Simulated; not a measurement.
# BaTiO3, cubic perovskite: band edges under a change of volume

How fast do the gaps move when the cell is scaled evenly? The symmetry of the cell is held, so distortions that would lower it, which this phase may prefer, aren't tested.

Calculated with an electronic-structure code, r2SCAN, PAW files of the set soft_1, cutoff 600 eV, Fermi–Dirac smearing 0.02 eV, k-mesh 7×7×7, no spin polarisation, no spin-orbit coupling.

Reference cell, relaxed at zero pressure with r2SCAN (Pm-3m): a = 3.9944 Å, b = 3.9944 Å, c = 3.9944 Å, α = 90.00°, β = 90.00°, γ = 90.00°.

```csv
atom,x,y,z
Ba,0.0000,0.0000,0.0000
Ti,0.5000,0.5000,0.5000
O,0.5000,0.5000,0.0000
O,0.5000,0.0000,0.5000
O,0.0000,0.5000,0.5000
```

Levels are read on the k-mesh and along lines from Γ to X = (0, 0.5, 0), M = (0.5, 0.5, 0) and R = (0.5, 0.5, 0.5) in the reciprocal basis of this cell (the letters only name these points), and count from the highest filled level.

```csv
ln(V/V0),gap (eV),direct gap at Γ (eV)
−0.0619,2.333,2.357
−0.0408,2.280,2.333
0.0000,2.177,2.279
0.0198,2.127,2.250
0.0392,2.078,2.219
0.0583,2.030,2.188
```

**Question.** Fit the direct gap at Γ and give it at ln(V/V0) = −0.0202, a row left out above.

A straight line through the 6 rows: the means are 0.002433 for ln(V/V0) and 2.271 for the level, Σ(Δx)² = 0.01079 and ΣΔxΔy = −0.01515, so the slope is −0.01515/0.01079 = −1.4039 and the intercept 2.271 − (−1.4039)(0.002433) = 2.2744.

The slope is the volume deformation potential of this gap, −1.40 eV, as a mean over the range. The line gives 2.303 eV. The run itself gives 2.307 eV, so the estimate misses by 0.004 eV; the fitted rows themselves lie up to 0.005 eV off the law.

The rows curve: the slope runs from −1.14 between the first two to −1.62 eV between the last two, so the line is a mean over the range.

The gap lies below the direct one at Γ in every row. Semilocal functionals give gaps that are too small, and the error differs from valley to valley, so the order of close valleys can be wrong too.

Wall times in the study that this comes from, which may hold more runs than are used here (r2SCAN, BaTiO3, 5 atoms, k-mesh 7×7×7, cutoff 600 eV), all on 4 threads of Intel Xeon Platinum 8488C (Sapphire Rapids), shared host:

| run | runs | wall time |
| --- | --- | --- |
| cell relaxation | 1 | 4.1 s |
| relaxation of atoms and bands | 7 | 3.8 to 5.8 s each |

[Logs are printed without paths, hosts, clocks, repeated set-up lines and the standing remarks that a program may print on its own settings, such as how far it seeks lower states.]
